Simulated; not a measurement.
**Simulated STM of Ir(100)-c(2x2)-Pb surface alloy**

Aim: Tersoff-Hamann images and vacuum spectra of Ir(100)-c(2x2)-Pb surface alloy.

Method: plane-wave DFT, PBE, built-in PAW, in the first sound run; inputs show where later runs differ.

**1. The starting structure**

The cell holds 8 atoms: 7 Ir and 1 Pb. Cell: a = 3.840 Å, b = 3.840 Å, c = 23.140 Å, α = 90.0°, β = 90.0°, γ = 90.0°. Vacuum lies along c.

**2. Relaxation**

The structure is relaxed first, because levels and dipoles at a surface follow the positions of the outer atoms.

Contents of input.yaml:

```yaml
crystal:
  lattice:
    - [3.84, 0.0, 0.0]
    - [0.0, 3.84, 0.0]
    - [0.0, 0.0, 23.14]
  atoms:
    - { symbol: Ir, position: [0.0, 0.5, 0.3673292999] }
    - { symbol: Ir, position: [0.5, 0.0, 0.3673292999] }
    - { symbol: Ir, position: [0.0, 0.0, 0.4503025065] }
    - { symbol: Ir, position: [0.5, 0.5, 0.4503025065] }
    - { symbol: Ir, position: [0.0, 0.5, 0.5332757131] }
    - { symbol: Ir, position: [0.5, 0.0, 0.5332757131] }
    - { symbol: Ir, position: [0.0, 0.0, 0.6162489196] }
    - { symbol: Pb, position: [0.5, 0.5, 0.6326707001] }
kpoints:
  mp_grid: { grid: [7, 7, 1] }
hamiltonian:
  xc: pbe
scf:
  occupations: { method: fermi_dirac, width: 0.1 }
  convergence: { dr2_threshold: 1.0e-08 }
efield:
  axis: 3
  dipole_correction: true
  ramp_position: 0.97
  ramp_width: 0.06
relax:
  f_tol: 0.015
  max_steps: 90
  constraints: [{ sites: [0, 1, 2, 3] }]
output:
  write_potential: true
  write_density: true
  volumetric_format: npy
```

Command:

```sh
$ dft run input.yaml --threads 2 --pin off --max-ram 3072MiB --backend cpu --events-out ev --progress --plain --runs-dir out
```

Numbers of over 12 decimals in the logs are rounded to 6 here.

Log:

```text
Engine: dft, aarch64-unknown-linux-gnu
Pseudopotentials: kind: paw
Pseudopotential: Ir, paw, valence charge 17, recommended cutoff 420 eV (normal), Ir.paw
Pseudopotential: Pb, paw, valence charge 14, recommended cutoff 420 eV (normal), Pb.paw
Functional definition: PBE
  parameter kappa = 0.804
  parameter beta = 0.066725
  exchange = pbe_x(kappa = kappa, mu = beta*pi^2/3)
  correlation = pbe_c(beta = beta)
Crystal: 8 atoms, lattice volume = 341.213 Å³
Basis set: ecut = 420 eV, 6717 PW (Γ), exchange–correlation on 54×54×320 points (8 copies of the dense FFT grid, shifted against one another)
Bands: 80, of which v1, the nominal top of the filled ones, is band 67 counted from 1 (66 counted from 0)
Symmetry: 8 space group operations
Space group: P4mm (ITA 99), of the structure as read, at distance tolerance 7.0e-5 Å
k-points: 10 of 49
Non-local potential: Ir, projectors of the file, l = 0: 3, l = 1: 2, l = 2: 2, l = 3: 1
Non-local potential: Pb, projectors of the file, l = 0: 2, l = 1: 2, l = 2: 2, l = 3: 2
PAW form: soft (Blöchl's): semilocal exchange-correlation on the pseudo side does not see the compensation charge
PAW one-centre angular grid: Ir, 590 points (default); XC on 64 Gauss nodes
PAW one-centre angular grid: Pb, 590 points (default); XC on 64 Gauss nodes
Initial density: superposition of atomic densities (neutral atoms: chi_scale 0, normalization atom), corrected by the library's trained network
Initial wavefunctions: pseudopotential atomic-orbital guess
Functional: x = pbe(κ = 0.804, μ = 0.219515), c = pbe(β = 0.066725)
SCF iter   1: F=—  HF=-95449.259705 eV  |F-HF|=—  |Δ(HF+E_count)|=         —  Δρ=8.94e-3  dr2=1.57e0  ethr=1.77e-3  p=0.101 e·Å  D=5.36e-2 V/Å  ΔV_dip=-1.24 eV  dr2_dipole=8.16e-2  V_vac-E_F(+/−)=4.00/5.25 eV  ⟨swp⟩=8.5  Hψ=3658  notcnv=0  defer=2
efield: sawtooth ramp at fractional position 0.9700 (set: `efield.ramp_position`, or a place that a band, a saddle search or an elastic batch's reference lends), width 0.0600; the density the first Hamiltonian is built on has a dipole p = 0.101 e·Å; the dipole correction subtracts the counter field D = 5.36e-2 V/Å, which shifts the + side's vacuum level by -1.24 eV against the − side's; the planar-averaged density in the ramp window peaks in size at 8.4e-6 e/Å³
preconditioner: auto → LDOS  [metal: Δε(μ)=0.053 eV  Ē_g=7.854 eV  σ=0.100 eV  W_gap=0.13  n_scr=80 (ndim 8)  ℏωp=17.6 eV  f_vac=0.583  D(μ)=7.64/eV (n_scr^D=50)  β→1.0]
SCF iter   2: F=—  HF=-95449.201629 eV  |F-HF|=—  |Δ(HF+E_count)|=   5.81e-2  Δρ=3.04e-3  dr2=6.96e-2  ethr=1.18e-3  p=0.083 e·Å  D=4.42e-2 V/Å  ΔV_dip=-1.02 eV  dr2_dipole=1.22e-2  V_vac-E_F(+/−)=4.40/5.43 eV  ⟨swp⟩=2.7  Hψ=1015  notcnv=0  defer=12
SCF iter   3: F=—  HF=-95449.196737 eV  |F-HF|=—  |Δ(HF+E_count)|=   4.89e-3  Δρ=1.29e-3  dr2=1.74e-2  ethr=5.23e-5  p=0.097 e·Å  D=5.13e-2 V/Å  ΔV_dip=-1.19 eV  dr2_dipole=9.17e-4  V_vac-E_F(+/−)=4.25/5.44 eV  ⟨swp⟩=3.1  Hψ=1442  notcnv=0  defer=12
SCF iter   4: F=—  HF=-95449.194101 eV  |F-HF|=—  |Δ(HF+E_count)|=   2.64e-3  Δρ=3.01e-4  dr2=8.62e-4  ethr=1.31e-5  p=0.096 e·Å  D=5.10e-2 V/Å  ΔV_dip=-1.18 eV  dr2_dipole=2.49e-5  V_vac-E_F(+/−)=4.29/5.47 eV  ⟨swp⟩=2.0  Hψ=1235  notcnv=0  defer=12
SCF iter   5: F=—  HF=-95449.194075 eV  |F-HF|=—  |Δ(HF+E_count)|=   2.52e-5  Δρ=1.19e-4  dr2=1.43e-4  ethr=6.48e-7  p=0.097 e·Å  D=5.16e-2 V/Å  ΔV_dip=-1.19 eV  dr2_dipole=1.87e-6  V_vac-E_F(+/−)=4.29/5.48 eV  ⟨swp⟩=3.1  Hψ=1554  notcnv=0  defer=12
SCF iter   6: F=—  HF=-95449.194040 eV  |F-HF|=—  |Δ(HF+E_count)|=   3.59e-5  Δρ=4.26e-5  dr2=1.51e-5  ethr=1.07e-7  p=0.098 e·Å  D=5.21e-2 V/Å  ΔV_dip=-1.20 eV  dr2_dipole=1.16e-6  V_vac-E_F(+/−)=4.29/5.49 eV  ⟨swp⟩=2.1  Hψ=1179  notcnv=0  defer=12
SCF iter   7: F=—  HF=-95449.194064 eV  |F-HF|=—  |Δ(HF+E_count)|=   2.46e-5  Δρ=1.78e-5  dr2=2.39e-6  ethr=1.14e-8  p=0.099 e·Å  D=5.23e-2 V/Å  ΔV_dip=-1.21 eV  dr2_dipole=1.18e-7  V_vac-E_F(+/−)=4.29/5.50 eV  ⟨swp⟩=2.3  Hψ=1250  notcnv=0  defer=12
SCF iter   8: F=—  HF=-95449.193267 eV  |F-HF|=—  |Δ(HF+E_count)|=   7.97e-4  Δρ=5.47e-6  dr2=1.36e-7  ethr=1.80e-9  p=0.099 e·Å  D=5.24e-2 V/Å  ΔV_dip=-1.21 eV  dr2_dipole=1.13e-9  V_vac-E_F(+/−)=4.29/5.50 eV  ⟨swp⟩=2.6  Hψ=1360  notcnv=0  defer=12
SCF iter   9: F=—  HF=-95449.193267 eV  |F-HF|=—  |Δ(HF+E_count)|=   3.04e-7  Δρ=2.19e-6  dr2=3.25e-8  ethr=1.02e-10  p=0.099 e·Å  D=5.24e-2 V/Å  ΔV_dip=-1.21 eV  dr2_dipole=1.87e-10  V_vac-E_F(+/−)=4.29/5.50 eV  ⟨swp⟩=2.7  Hψ=1451  notcnv=0  defer=12
SCF iter  10: F=-95449.193268 eV  HF=-95449.193267 eV  |F-HF|=3.69e-8  |Δ(HF+E_count)|=   7.26e-8  Δρ=1.05e-6  dr2=6.34e-9  ethr=7.52e-12  p=0.099 e·Å  D=5.24e-2 V/Å  ΔV_dip=-1.21 eV  dr2_dipole=3.82e-10  V_vac-E_F(+/−)=4.29/5.50 eV  ⟨swp⟩=10.7  Hψ=5790  notcnv=0
SCF 1 converged in 10 iterations: F = -95449.193268 eV  dr2 = 6.34e-9
  greatest PAW one-centre occupation: 1.000 electrons in one spin orbital (limit 2), on the Ir atom at site 3 (counted from 0), in its partial waves of l = 0
relax step   1: F+E_penalty+E_count = -95449.19326751 eV  Δ(F+E_penalty+E_count) = +0.000e0 eV  max|allowed force component| = 1.731e0 eV/Å  Δτ_max = 0.0000 Å  (10 SCF iters, accepted)
Initial density: handed on by an earlier stage of this run
Initial wavefunctions: those handed on with the density
iter 1 solved again at ethr=4.12e-4 eV; its pass at ethr=3.10e-3 eV (dr2=5.47e-1 eV) is discarded
SCF iter   1: F=—  HF=-95449.492157 eV  |F-HF|=—  |Δ(HF+E_count)|=         —  Δρ=6.13e-3  dr2=5.31e-1  ethr=4.12e-4  p=0.099 e·Å  D=5.24e-2 V/Å  ΔV_dip=-1.21 eV  dr2_dipole=1.23e-1  V_vac-E_F(+/−)=4.26/5.47 eV  ⟨swp⟩=1.2  Hψ=3342  notcnv=0  defer=5
efield: sawtooth ramp at fractional position 0.9700 (set: `efield.ramp_position`, or a place that a band, a saddle search or an elastic batch's reference lends), width 0.0600; the density the first Hamiltonian is built on has a dipole p = 0.099 e·Å; the dipole correction subtracts the counter field D = 5.24e-2 V/Å, which shifts the + side's vacuum level by -1.21 eV against the − side's; the planar-averaged density in the ramp window peaks in size at 4.0e-7 e/Å³
preconditioner: auto → LDOS  [metal: Δε(μ)=0.061 eV  Ē_g=7.855 eV  σ=0.100 eV  W_gap=0.15  n_scr=80 (ndim 8)  ℏωp=17.6 eV  f_vac=0.577  D(μ)=8.07/eV (n_scr^D=50)  β→1.0]
SCF iter   2: F=—  HF=-95449.486327 eV  |F-HF|=—  |Δ(HF+E_count)|=   5.83e-3  Δρ=2.97e-3  dr2=7.83e-2  ethr=4.00e-4  p=0.107 e·Å  D=5.65e-2 V/Å  ΔV_dip=-1.31 eV  dr2_dipole=3.18e-3  V_vac-E_F(+/−)=4.14/5.45 eV  ⟨swp⟩=2.5  Hψ=1297  notcnv=0  defer=5
[...]
SCF iter   3: F=—  HF=-95449.571273 eV  |F-HF|=—  |Δ(HF+E_count)|=   1.77e-3  Δρ=7.56e-4  dr2=3.81e-3  ethr=7.74e-6  p=0.133 e·Å  D=7.06e-2 V/Å  ΔV_dip=-1.63 eV  dr2_dipole=8.90e-5  V_vac-E_F(+/−)=3.84/5.47 eV  ⟨swp⟩=3.0  Hψ=1312  notcnv=0  defer=4
SCF iter   4: F=—  HF=-95449.570470 eV  |F-HF|=—  |Δ(HF+E_count)|=   8.03e-4  Δρ=3.04e-4  dr2=4.18e-4  ethr=2.87e-6  p=0.133 e·Å  D=7.06e-2 V/Å  ΔV_dip=-1.63 eV  dr2_dipole=1.15e-5  V_vac-E_F(+/−)=3.84/5.48 eV  ⟨swp⟩=2.2  Hψ=1160  notcnv=0  defer=4
SCF iter   5: F=—  HF=-95449.570352 eV  |F-HF|=—  |Δ(HF+E_count)|=   1.18e-4  Δρ=7.95e-5  dr2=4.86e-5  ethr=3.15e-7  p=0.133 e·Å  D=7.07e-2 V/Å  ΔV_dip=-1.64 eV  dr2_dipole=3.94e-6  V_vac-E_F(+/−)=3.84/5.48 eV  ⟨swp⟩=3.0  Hψ=1190  notcnv=0  defer=4
SCF iter   6: F=—  HF=-95449.570307 eV  |F-HF|=—  |Δ(HF+E_count)|=   4.53e-5  Δρ=1.82e-5  dr2=2.05e-6  ethr=3.65e-8  p=0.133 e·Å  D=7.08e-2 V/Å  ΔV_dip=-1.64 eV  dr2_dipole=8.41e-8  V_vac-E_F(+/−)=3.84/5.48 eV  ⟨swp⟩=2.0  Hψ=1192  notcnv=0  defer=4
SCF iter   7: F=—  HF=-95449.569535 eV  |F-HF|=—  |Δ(HF+E_count)|=   7.72e-4  Δρ=5.18e-6  dr2=1.18e-7  ethr=1.54e-9  p=0.134 e·Å  D=7.08e-2 V/Å  ΔV_dip=-1.64 eV  dr2_dipole=1.44e-9  V_vac-E_F(+/−)=3.84/5.48 eV  ⟨swp⟩=3.0  Hψ=1384  notcnv=0  defer=8
SCF iter   8: F=—  HF=-95449.569535 eV  |F-HF|=—  |Δ(HF+E_count)|=   2.36e-7  Δρ=1.60e-6  dr2=1.66e-8  ethr=8.86e-11  p=0.134 e·Å  D=7.08e-2 V/Å  ΔV_dip=-1.64 eV  dr2_dipole=2.22e-9  V_vac-E_F(+/−)=3.84/5.48 eV  ⟨swp⟩=2.2  Hψ=1294  notcnv=0  defer=8
SCF iter   9: F=-95449.569535 eV  HF=-95449.569535 eV  |F-HF|=1.23e-8  |Δ(HF+E_count)|=   4.78e-8  Δρ=4.69e-7  dr2=1.22e-9  ethr=7.52e-12  p=0.134 e·Å  D=7.08e-2 V/Å  ΔV_dip=-1.64 eV  dr2_dipole=4.26e-11  V_vac-E_F(+/−)=3.84/5.48 eV  ⟨swp⟩=10.5  Hψ=5706  notcnv=0
SCF 3 converged in 9 iterations: F = -95449.569535 eV  dr2 = 1.22e-9
relax step   3: F+E_penalty+E_count = -95449.56953518 eV  Δ(F+E_penalty+E_count) = -9.542e-2 eV  max|allowed force component| = 1.728e-1 eV/Å  Δτ_max = 0.1903 Å  (9 SCF iters, accepted)
[...]
relax step   4: F+E_penalty+E_count = -95449.57514270 eV  Δ(F+E_penalty+E_count) = -5.608e-3 eV  max|allowed force component| = 2.141e-2 eV/Å  Δτ_max = 0.0479 Å  (7 SCF iters, accepted)
SCF iter   1: F=—  HF=-95449.575971 eV  |F-HF|=—  |Δ(HF+E_count)|=         —  Δρ=1.08e-4  dr2=7.40e-5  ethr=2.05e-7  p=0.139 e·Å  D=7.36e-2 V/Å  ΔV_dip=-1.70 eV  dr2_dipole=2.83e-6  V_vac-E_F(+/−)=3.78/5.49 eV  ⟨swp⟩=2.9  Hψ=1457  notcnv=0  defer=10
efield: sawtooth ramp at fractional position 0.9700 (set: `efield.ramp_position`, or a place that a band, a saddle search or an elastic batch's reference lends), width 0.0600; the density the first Hamiltonian is built on has a dipole p = 0.139 e·Å; the dipole correction subtracts the counter field D = 7.36e-2 V/Å, which shifts the + side's vacuum level by -1.70 eV against the − side's; the planar-averaged density in the ramp window peaks in size at 1.5e-6 e/Å³
preconditioner: auto → LDOS  [metal: Δε(μ)=0.064 eV  Ē_g=7.712 eV  σ=0.100 eV  W_gap=0.16  n_scr=80 (ndim 8)  ℏωp=17.6 eV  f_vac=0.570  D(μ)=9.28/eV (n_scr^D=60)  β→1.0]
SCF iter   2: F=—  HF=-95449.575943 eV  |F-HF|=—  |Δ(HF+E_count)|=   2.83e-5  Δρ=5.69e-5  dr2=2.29e-5  ethr=5.57e-8  p=0.139 e·Å  D=7.37e-2 V/Å  ΔV_dip=-1.71 eV  dr2_dipole=7.33e-7  V_vac-E_F(+/−)=3.78/5.49 eV  ⟨swp⟩=2.0  Hψ=1253  notcnv=0  defer=10
SCF iter   3: F=—  HF=-95449.575969 eV  |F-HF|=—  |Δ(HF+E_count)|=   2.61e-5  Δρ=2.16e-5  dr2=3.17e-6  ethr=1.72e-8  p=0.139 e·Å  D=7.37e-2 V/Å  ΔV_dip=-1.70 eV  dr2_dipole=5.48e-8  V_vac-E_F(+/−)=3.78/5.49 eV  ⟨swp⟩=3.2  Hψ=1575  notcnv=0  defer=10
SCF iter   4: F=—  HF=-95449.575173 eV  |F-HF|=—  |Δ(HF+E_count)|=   7.97e-4  Δρ=5.74e-6  dr2=2.80e-7  ethr=2.39e-9  p=0.139 e·Å  D=7.37e-2 V/Å  ΔV_dip=-1.70 eV  dr2_dipole=2.78e-8  V_vac-E_F(+/−)=3.78/5.49 eV  ⟨swp⟩=2.3  Hψ=1203  notcnv=0  defer=10
SCF iter   5: F=—  HF=-95449.575173 eV  |F-HF|=—  |Δ(HF+E_count)|=   7.91e-8  Δρ=2.03e-6  dr2=5.10e-8  ethr=2.11e-10  p=0.139 e·Å  D=7.37e-2 V/Å  ΔV_dip=-1.70 eV  dr2_dipole=1.00e-8  V_vac-E_F(+/−)=3.78/5.49 eV  ⟨swp⟩=2.1  Hψ=1223  notcnv=0  defer=10
SCF iter   6: F=-95449.575173 eV  HF=-95449.575173 eV  |F-HF|=3.20e-9  |Δ(HF+E_count)|=   2.17e-8  Δρ=4.87e-7  dr2=1.45e-9  ethr=7.52e-12  p=0.139 e·Å  D=7.37e-2 V/Å  ΔV_dip=-1.70 eV  dr2_dipole=1.96e-10  V_vac-E_F(+/−)=3.78/5.49 eV  ⟨swp⟩=10.5  Hψ=5672  notcnv=0
SCF 5 converged in 6 iterations: F = -95449.575173 eV  dr2 = 1.45e-9
relax step   5: F+E_penalty+E_count = -95449.57517267 eV  Δ(F+E_penalty+E_count) = -2.997e-5 eV  max|allowed force component| = 4.324e-3 eV/Å  Δτ_max = 0.0019 Å  (6 SCF iters, accepted)
NSCF: frozen V_eff on 10 k-points
the band table was solved once a step of the walk had ended and its energy, with any forces and stress, was formed, with the checks that follow a solve (3982 applications of the Hamiltonian). They found nothing against the state; the energy, forces and stress were not computed again (output.eigenvalues in the input reference)
SCF converged after 6 iterations
Free energy (F): -95449.575173 eV
Harris-Foulkes:  -95449.575173 eV  (|F-HF|=3.20e-9)
Internal energy: -95449.272850 eV  (E = F + TS)
E sigma→0 (E₀):  -95449.424011 eV
Entropy (-TS):   -0.302323 eV (-37.790 meV/atom)
Fermi energy:    5.443129 eV
Dipole field:    D = 0.073687 V/Å  (p = 0.138948 e·Å, saw-weighted, corrected)
Work function:   Φ+ = 3.7824 eV   Φ− = 5.4875 eV
Levels:          The Fermi level and band energies are counted from a zero that moves with the ramp; work functions are not
--- Per-component energies (eV) ---
  E_band       = -3042.827424
  E_kinetic    = 4643.449671
  E_local      = -191011.640467  (includes V_loc(G=0)·N_el)
  E_nonlocal   = 862.805960
  E_hartree    = 93323.890240
  E_xc         = -2089.013518
  E_vxc        = -2222.994519  (∫ρ·V_xc dr)
  E_paw        = -74973.182139  (= ΣΔE_a)
  E_vpaw       = -1963.977634  (= ΣTr[D̂ρ^β])
  E_aug_tail   = 0.000429  (compensation charges beyond the density's cutoff)
  E_efield     = 0.005119  (sawtooth field / dipole correction)
  E_vefield    = 1.744510  (∫n·V_field dr)
  E_ewald      = 73794.411853
  E_smearing   = -0.302323  (= −TS)
  E_closure    = -0.000000  (closes the sum)
  Σ components = -95449.575173   (vs F -95449.575173, Δ=0.00e0)
--- Forces (eV/Å), atoms counted from 1 ---
  atom   1  Ir     0.00000000     0.00000000     0.63299364
  atom   2  Ir    -0.00000000     0.00000000     0.63299364
  atom   3  Ir    -0.00000000     0.00000000    -0.68576776
  atom   4  Ir    -0.00000000     0.00000000    -0.57237803
  atom   5  Ir    -0.00000000     0.00000000    -0.00432420
  atom   6  Ir     0.00000000     0.00000000    -0.00432420
  atom   7  Ir    -0.00000000     0.00000000    -0.00099760
  atom   8  Pb     0.00000000     0.00000000     0.00178504
  max |Σ_I F_I| component: 1.95e-5 eV/Å
--- Band table (eV; the first three rows and the last of 10) ---
  k-point 0: bands = [... 63 lower, 5.5628, 5.7893, 6.1707, 6.4208, 6.4208, 6.4258, 6.4755, 6.9359, ... 9 higher]
  k-point 1: bands = [... 63 lower, 5.4129, 5.5963, 5.8122, 5.9875, 6.0266, 6.3251, 6.4087, 6.6058, ... 9 higher]
  k-point 2: bands = [... 63 lower, 4.9064, 5.2201, 5.2433, 5.3634, 5.5888, 5.6245, 5.7826, 6.2925, ... 9 higher]
  k-point 9: bands = [... 63 lower, 4.8372, 4.9613, 5.4072, 5.4991, 5.8333, 6.0373, 6.2520, 6.3762, ... 9 higher]
--- Relaxed structure (5 steps of the walk, 5 accepted, 0 SCFs on fresh bases) ---
  F+E_penalty+E_count = -95449.57517267 eV   max|allowed force component| = 4.324e-3 eV/Å
  atoms:
    - { symbol: Ir, position: [0.0, 0.5, 0.3673292999] }
    - { symbol: Ir, position: [0.5, 0.0, 0.3673292999] }
    - { symbol: Ir, position: [0.0, 0.0, 0.450303] }
    - { symbol: Ir, position: [0.5, 0.5, 0.450303] }
    - { symbol: Ir, position: [0, 0.5, 0.532855] }
    - { symbol: Ir, position: [0.5, 0.0, 0.532855] }
    - { symbol: Ir, position: [0, 0.0, 0.614421] }
    - { symbol: Pb, position: [0.5, 0.5, 0.651514] }
```

It took 2 min on 2 threads of Arm Neoverse N1, shared host; peak memory 0.73 GiB.

Step by step:

| step | energy less that of the first step (eV) | largest force component (eV/Å) |
| --- | --- | --- |
| 1 | 0.0000 | 1.7306 |
| 2 | -0.2808 | 0.7325 |
| 3 | -0.3763 | 0.1728 |
| 4 | -0.3819 | 0.0214 |
| 5 | -0.3819 | 0.0043 |

Forces are held to the 8 operations that the run works with; a distortion that breaks them can't arise in this run.

The atoms that moved most (Å):

| atom | dx | dy | dz | length |
| --- | --- | --- | --- | --- |
| Pb8 | 0.000 | 0.000 | 0.436 | 0.436 |
| Ir7 | 0.000 | 0.000 | -0.042 | 0.042 |
| Ir5 | 0.000 | 0.000 | -0.010 | 0.010 |
| Ir6 | 0.000 | 0.000 | -0.010 | 0.010 |

This step gave:

```
energy at zero smearing        : -95449.4240 eV
work function, upper face      : 3.782 eV
work function, lower face      : 5.487 eV
dipole along the normal        : 0.1389 e·Å
step between the vacuum levels : -1.705 eV
```

The relaxation took 5 steps and lowered the energy by 0.38 eV; the largest force on the free atoms ends at 0.0043 eV/Å.

The work function of the upper face is 3.78 eV.

(Continued in part 2 of 3.)

[Logs are printed without paths, hosts, clocks, repeated set-up lines and the standing remarks that a program may print on its own settings, such as how far it seeks lower states.]

[Hosts, paths, dates, database ids (printed as entryN), source tags and the programs' standing remarks are cut or masked in the printed files.]
